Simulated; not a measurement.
# Charge state 0 of Si_i (6-fold void) in SiC (F-43m), part 2 of 2

How does the lattice of SiC (F-43m) respond to Si_i (6-fold void) at charge 0, and which states lie at the filling edge? The model is a cell of 54 host atoms with 1 Si put in.

Plane-wave PAW DFT, r2SCAN; relaxation and single points of a defect supercell.

So far. Step 2 (Relaxation, r2SCAN): Among the atoms that came to bonding distance: Si1–Si55 2.35 Å (from 2.83); C2–Si55 1.85 Å (from 2.83); Si7–Si55 2.35 Å (from 2.83).

**3. Single point**

Level of this step: plane-wave PAW DFT, r2SCAN; single point of a neutral defect supercell on the structure relaxed with r2SCAN; PAW set soft_1.

This run also reports how far each state near the gap is spread, and the spin density at the nuclei.

Contents of q0_M2.point/input.yaml:

```yaml
crystal:
  checkpoint: "../q0_M2.relax.run"
  host: checkpoint
basis:
  ecutwfc: 500
  xc_grid: 2
hamiltonian:
  xc: r2scan
  pseudopotentials: { kind: paw, paw: { folder: soft_1 } }
kpoints:
  mp_grid: { grid: [2, 2, 2], shift: [0.5, 0.5, 0.5] }
magnetization:
  spin_polarized: true
  initial_magnetization: 2
  spin_locking: { lock_magnetization: hard }
scf:
  occupations: { method: fixed }
  max_iter: 80
output:
  forces: true
  eigenvalues: true
  charged_corrections:
    epsilon: 7.06
    static_epsilon: 10.43
    defect_position: [0.208333, 0.208333, 0.708333]
  eigenstates: { localisation: true }
  populations: true
  efg: {}
  band_densities: [{ bands: [v1, v1] }, { bands: [c1, c1] }]
  write_density: true
  write_potential: true
  volumetric_format: npy
checkpoint:
  read: "../q0_M2.relax.run"
  write: "../q0_M2.point.run"
  compress: false
  write_wavefunctions: false
  write_every: 100000
```

On the command line:

```bash
$ dft run input.yaml --threads 4 --pin off --max-ram 7536MiB --backend cpu --events-out ev --progress --plain --runs-dir out
```

Numbers of over 12 decimals in the logs are rounded to 6 here.

The log of the run:

```text
[...]
crystal.checkpoint: the structure is that of <dir>, a `relax` run, at its step 10: its result, under r2scan at a charge of 0 e; 55 atoms read, 0 with a starting moment; crystal.structure_sha256 for this input is
[...]
Crystal: 55 atoms, lattice volume = 558.142 Å³
Basis set: ecut = 500 eV, 14163 PW (Γ), exchange–correlation on 144×144×144 points (8 copies of the dense FFT grid, shifted against one another)
Bands: 166, of which v1, the nominal top of the filled ones, is band 110 counted from 1 (109 counted from 0)
Symmetry: 1 space group operations
[...]
k-points: 4 of 8 (time reversal used)
[...]
Stability of the state it starts from, as read at its close in the collinear treatment: not read, because the mixer in use, unlike msr1, does not test its closes by its own steps (another_mixer); its run was given moments
Starting moments: Σ|m| = 2 μB on 55 of 55 sites; this step starts from the density that it was given
[...]
SCF iter   1: F=—  HF=-24694.457582 eV  |F-HF|=—  |Δ(HF+E_count)|=         —  Δρ=2.53e-7 (↑2.53e-7 ↓2.53e-7)  dr2=1.18e-9  dr2_τ=4.67e-12  dr2_m=5.51e-13  M=2.000 μB ∫|m|=2.038 μB  β_m=1.20  ethr=1.77e-12  ⟨swp⟩=3.5  Hψ=3094  notcnv=0
[...]
SCF iter   2: F=-24694.457582 eV  HF=-24694.457582 eV  |F-HF|=2.80e-10  |Δ(HF+E_count)|=  2.11e-10  Δρ=1.93e-7 (↑1.93e-7 ↓1.93e-7)  dr2=6.84e-10  dr2_τ=2.71e-12  dr2_m=5.38e-14  M=2.000 μB ∫|m|=2.038 μB  ethr=1.00e-12  ⟨swp⟩=6.0  Hψ=5387  notcnv=0
SCF 1 converged in 2 iterations: F = -24694.457582 eV  dr2 = 6.84e-10
[...]
this state was not tested for a lower state beside it, because the mixer in use, unlike msr1, does not test its closes by its own steps (another_mixer; see scf.mixing.algorithm and scf.lower_state_search)
SCF converged after 2 iterations
Magnetization: 2.0000 μB (111.0000 up, 109.0000 down)
Absolute magnetization: 2.0397 μB (∫|ρ↑−ρ↓|, with the PAW one-centre terms)
[...]
Per-site moments (μB) at R_I (Å): [(0.013210, 0.751991), (0.013433, 0.764498), (0.00930397, 0.774454), [... 52 left out ...]
Free energy (F): -24694.457582 eV
[...]
Internal energy: -24694.457582 eV  (E = F + TS)
E sigma→0 (E₀):  -24694.457582 eV
Fermi energy:    12.376762 (↑ 12.511586, ↓ 12.117409) eV
[...]
--- Forces (eV/Å), atoms counted from 1 ---
  atom   1  Si    -0.00380312     0.00647138     0.00636880
  atom   2  C      0.00969598     0.01285271    -0.01178864
  [... 3 atoms left out ...]
  atom   6  C     -0.01111648    -0.00772040    -0.00874088
  [... 4 atoms left out ...]
  atom  11  Si    -0.00530033     0.00345594     0.00445604
  atom  12  C      0.00908584    -0.00997270     0.00479170
  [... 10 atoms left out ...]
  atom  23  Si     0.00961565     0.00082106    -0.00027963
  atom  24  C     -0.01055566     0.00914496     0.00184808
  [... 2 atoms left out ...]
  atom  27  Si     0.01426229     0.00089149     0.00518247
  atom  28  C     -0.00260534    -0.00228472    -0.00540642
  atom  29  Si    -0.01257200    -0.01127095    -0.00411938
  [... 25 atoms left out ...]
  atom  55  Si    -0.00680939    -0.00056638     0.00518065
  max |Σ_I F_I| component: 8.69e-3 eV/Å
--- PAW observables at the nuclei: V_zz in 10²¹ V/m², potentials from the cell's mean, atoms counted from 1 ---
  [... 2 lines on atoms farther from the defect left out ...]
  atom   2  C  V_zz =    +0.204233   η = 0.2297   by run symmetry: allowed
            electrostatic potential = -417.744127 V   contact ρ = 866.514156 e/Å³   contact ρ_s (e/Å³): all electrons +0.489599, valence +0.466581
  [... 6 lines on atoms farther from the defect left out ...]
  atom   6  C  V_zz =    +0.180540   η = 0.0134   by run symmetry: allowed
[...]
atom  11  Si V_zz =    -5.223909   η = 0.4249   by run symmetry: allowed
[...]
atom  12  C  V_zz =    +0.207282   η = 0.2335   by run symmetry: allowed
[...]
atom  23  Si V_zz =    -5.224816   η = 0.4240   by run symmetry: allowed
[...]
atom  24  C  V_zz =    +0.207351   η = 0.2409   by run symmetry: allowed
[...]
atom  27  Si V_zz =    -0.378801   η = 0.3128   by run symmetry: allowed
[...]
atom  28  C  V_zz =    +0.237486   η = 0.7115   by run symmetry: allowed
[...]
atom  29  Si V_zz =    -5.097125   η = 0.4414   by run symmetry: allowed
[...]
atom  55  Si V_zz =    -0.129760   η = 0.0601   by run symmetry: allowed
[...]
--- Band table (eV; the first three rows and the last of 8) ---
[...]
[... further k-points left out ...]
--- Löwdin populations: 55 sites ---
  site symbol       q [e]    m [muB]
     0     Si      2.9540     0.0646
     1      C      4.9547     0.0386
  [... 3 atoms left out ...]
     5      C      4.9568     0.0303
  [... 4 atoms left out ...]
    10     Si      2.9540     0.0644
    11      C      4.9549     0.0386
  [... 10 atoms left out ...]
    22     Si      2.9540     0.0645
    23      C      4.9549     0.0385
  [... 2 atoms left out ...]
    26     Si      2.9423     0.0211
    27      C      4.9858     0.0124
    28     Si      2.9511     0.0705
  [... 25 atoms left out ...]
    54     Si      2.9292     0.1971
  spilling = 0.013345 (of n_electrons = 220.000000)
--- Band densities, each state counted as filled ---
  window                                       electrons  max residual (eV)  cut levels
  bands: [v1, v1]                    1.000000 + 1.000000             5.9e-6           2
  bands: [c1, c1]                    1.000000 + 1.000000             6.4e-6           1
```

It took 22 s on 4 threads of Intel Xeon Gold 6455B (Sapphire Rapids), shared host; peak memory 2.8 GiB; 86 s of CPU time.

From eigenstates.tsv, first k-point; energies on the run's zero. The participation number counts the atoms that a state is spread over, of 55; bands count from 0.

```csv
spin,band,energy (eV),occupation,participation,largest share on,share
down,103,8.822,1.00,32.2,C52,0.07
down,104,8.913,1.00,39.4,C52,0.05
down,105,8.913,1.00,39.3,C52,0.05
down,106,9.448,1.00,34.7,C46,0.06
down,107,9.449,1.00,34.7,C34,0.06
down,108,12.117,1.00,34.9,Si55,0.07
down,109,12.242,0.00,46.2,Si55,0.04
down,110,12.242,0.00,46.2,Si55,0.04
down,111,12.797,0.00,39.9,Si55,0.07
down,112,13.020,0.00,44.9,Si17,0.04
down,113,13.020,0.00,44.9,Si41,0.04
up,105,8.882,1.00,38.8,C52,0.05
up,106,9.417,1.00,34.2,C46,0.06
up,107,9.417,1.00,34.2,C34,0.06
up,108,11.922,1.00,40.2,Si55,0.06
up,109,11.923,1.00,40.2,Si55,0.06
up,110,11.929,1.00,35.3,Si55,0.07
up,111,12.636,0.00,33.5,Si55,0.09
up,112,12.822,0.00,43.3,Si17,0.04
up,113,12.823,0.00,43.3,Si41,0.05
up,114,13.237,0.00,41.7,Si55,0.06
up,115,13.307,0.00,41.9,Si5,0.05
```

Under r2SCAN at the first k-point of a 2×2×2 shifted mesh, the highest filled state is spin down, spread over 35 of 55 atoms, and the lowest empty one, 0.12 eV above it, is spin down, spread over 46 of 55 atoms.

Valence electrons by atom (Löwdin), nearest atoms first, with the excess over far atoms of the same element, which can also hold differences between inequivalent host sites (the log counts sites from 0):

```csv
atom,distance from the centre (Å),electrons,excess
Si55,0.92,2.929,-0.024
C12,1.77,4.955,-0.027
C24,1.77,4.955,-0.027
C6,1.78,4.957,-0.025
Si29,1.97,2.951,-0.002
Si11,1.97,2.954,0.001
Si23,1.97,2.954,0.001
C2,2.78,4.955,-0.027
```

The largest moments in the atoms' spheres: Si55 0.05, Si5 0.02, Si19 0.01, Si7 0.01, Si29 0.01, C2 0.01 μB.

Isotropic hyperfine couplings from the contact spin densities (Fermi contact term with core polarisation, no dipolar part), the largest:

```csv
atom,isotope,distance from the centre (Å),contact spin density (e/Å³),A (MHz)
Si55,29Si,0.92,0.911,-60.0
C6,13C,1.78,0.505,42.1
C2,13C,2.78,0.490,40.8
C12,13C,1.77,0.489,40.7
C24,13C,1.77,0.488,40.6
Si5,29Si,3.61,0.392,-25.8
C4,13C,4.19,0.211,17.5
C18,13C,4.71,0.210,17.5
C42,13C,4.71,0.210,17.5
Si19,29Si,2.98,0.261,-17.2
```

Spin density in the ab plane at fractional z = 0.708, through the centre, with atoms of Si and C within 0.45 Å of it.

Ten even steps from '_' (-0.005 e/Å³) to '@' (0.067 e/Å³), each cell a mean:
```
..::::::::::..........::::..____....____......____..
....::::::::::..__....::::....__________........____
__..............____............__________........__
..........................................__........
........__......__..::....____..............__......
........__________........______..__........____....
__........__________......______________......______
..__......______........________________....______..
..........________......________________....______..
....::........______......______________......______
____..::......________....________________........__
______..........____________________________........
::..__....::::........______......__............::::
::--::......::::........____............::......::::
....::....__......__......____......__..............
______....____............______....____......__....
____..::--::..__............________________........
____..==****--..____..::......__________............
..__..--##@@##--..__..::::......__________......::::
::..__..==%%%%++..__......::......________......::::
::::......==++==::..........::..................::::
..____....__::::....::..__....::................::::
..____..::__________::--..____......__............::
........::..________..::::______....__........__....
```
Columns run along a (9.2 Å), rows up along b (9.2 Å). Atoms in or near the plane, at fractional coordinates: Si at (0.00, 0.00), C at (0.09, 0.08), Si at (0.99, 0.35), C at (0.09, 0.41), Si at (0.00, 0.67), C at (0.08, 0.75), Si at (0.35, 0.99), C at (0.41, 0.09), Si at (0.35, 0.35), C at (0.42, 0.42), Si at (0.33, 0.67), C at (0.42, 0.75), Si at (0.67, 0.00), C at (0.75, 0.08) and more.

Electrostatic potential energy in the ab plane at fractional z = 0.708, through the centre, with atoms of Si and C within 0.45 Å of it. With pseudopotentials it is smooth inside the atoms' cores, unlike the true potential.

Ten even steps from '0' (-34 eV) to '9' (12 eV), each cell a mean:
```
22699962124899851224899732
22699985213799985224899973
66799998755799998767899998
86799999976799999876899999
73148999962269999841389999
73005877772027877850048767
56325742366226732465237522
24778842226778722237778522
22699962223899852225899732
23699986323799985224899974
76899999766899998767899998
87789999976799999876899999
83258999961169999841389999
83005876772017877850048767
66314852356326732464247423
26767862225778722237778412
14788874113799852325899731
35788787534799984224899974
77887778877899998767899998
86688778876799999876899999
83148888851269999841389999
83005887861027877850048877
57424865576236732465137533
25778852137888722237778522
```
Columns run along a (9.2 Å; values clipped at the 3rd and 97th percentile), rows up along b (9.2 Å). Atoms in or near the plane, at fractional coordinates: Si at (0.00, 0.00), C at (0.09, 0.08), Si at (0.99, 0.35), C at (0.09, 0.41), Si at (0.00, 0.67), C at (0.08, 0.75), Si at (0.35, 0.99), C at (0.41, 0.09), Si at (0.35, 0.35), C at (0.42, 0.42), Si at (0.33, 0.67), C at (0.42, 0.75), Si at (0.67, 0.00), C at (0.75, 0.08) and more.

Valence density in the ab plane at fractional z = 0.708, through the centre, with atoms of Si and C within 0.45 Å of it. It is the smooth field of the valence electrons, not physical close to the nuclei.

Ten even steps from '_' (0.1 e/Å³) to '@' (1.6 e/Å³), each cell a mean:
```
__..............____............____....::....::..__
::::..________..........________..::::....______....
--==::..______..::====::________..--==--..________::
==**++--..______::++**++::______..--****==..______..
==%%@@**--..____::++@@%%++::____..--##@@%%==..____..
==%%@@@@**--....::++@@@@@@++::....--**@@@@##==::..::
--**%%%%##++--..::==##%%%%##==::..::++##%%%%**--....
..--========--..__::====++====::__..::========--..__
__..::..........____..::....::....__..::::........__
......________....::::..______....::::....______....
----::..______..::====::________..--==--..________..
--++++::..______::++##++::______..--****==..______..
==##%%**--..__..::++@@@@**::..__..--##@@%%==..____..
==##@@@@**--....::++@@@@@@++::....--##@@@@##==::....
--++##%%##==::....==##%%%%##==::..::++##%%%%**--....
..--==++++==--..__..--======--::__..::========--..__
..::::::::::::........::..........__..........::..__
::::::........::::::....________..::::....______....
------::......::::----::________..--==--..________..
==**++--::....::--++**==::______..--****==..______..
==%%@@##==::..::--**@@%%++::____..--##@@%%==..____..
--##@@@@**--::::--++%%@@%%==::....--**@@@@##==::....
::++##%%##==--::::==**%%%%**--....::++##%%%%**--....
..::--====--::....::--====----::__..::========--..__
```
Columns run along a (9.2 Å), rows up along b (9.2 Å). Atoms in or near the plane, at fractional coordinates: Si at (0.00, 0.00), C at (0.09, 0.08), Si at (0.99, 0.35), C at (0.09, 0.41), Si at (0.00, 0.67), C at (0.08, 0.75), Si at (0.35, 0.99), C at (0.41, 0.09), Si at (0.35, 0.35), C at (0.42, 0.42), Si at (0.33, 0.67), C at (0.42, 0.75), Si at (0.67, 0.00), C at (0.75, 0.08) and more.

**4. What came out**

* charge: 0
* total moment: 2.00 μB, locked in the input
* energy gained in the first finished relaxation of this state as set up: 11.83 eV, from the start as set up
* largest displacement from the places given at the start: 0.92 Å
* neighbours of Si55: C 1.85, C 1.85, C 1.85, C 1.85, Si 2.35, Si 2.35, Si 2.35, Si 2.35, Si 2.35, Si 2.35 Å
* highest filled state at the first k-point: spin down, spread over 35 of 55 atoms
* lowest empty state at the first k-point: 0.12 eV above it, spin down, spread over 46 of 55 atoms

At charge 0 the cell relaxes by 11.83 eV from its start (a figure that depends in part on that start) in its first finished relaxation; after the last one (r2SCAN) atoms stand up to 0.92 Å from the places given at the start; at the first k-point the highest filled state is spread over 35 of 55 atoms and the lowest empty one lies 0.12 eV above it. The energy fell by 11.833 eV from the randomly displaced start; against the sites as typed, Si55 ends farthest off, by 0.92 Å, once the mean shift is taken out. Si55 ends 0.92 Å from where it was put, so the defect's name tells the start alone. Under r2SCAN the spin or a carrier reads as spread out; as far as it is, those hyperfine couplings shrink as the cell grows and aren't those of a centre alone. What this leaves open: r2SCAN makes the gap too small and tends to spread out bound carriers.

[Logs are printed without paths, hosts, clocks, repeated set-up lines and the standing remarks that a program may print on its own settings, such as how far it seeks lower states.]

[Hosts, paths, dates, database ids (printed as entryN), source tags and the programs' standing remarks are cut or masked in the printed files.]

[A defect's name tells the site on which it was built; relaxed atoms can leave that site.]

[For some hosts the program warned that the k-mesh of the response run may be too coarse for force constants and the static dielectric constant; such warnings are not shown here.]
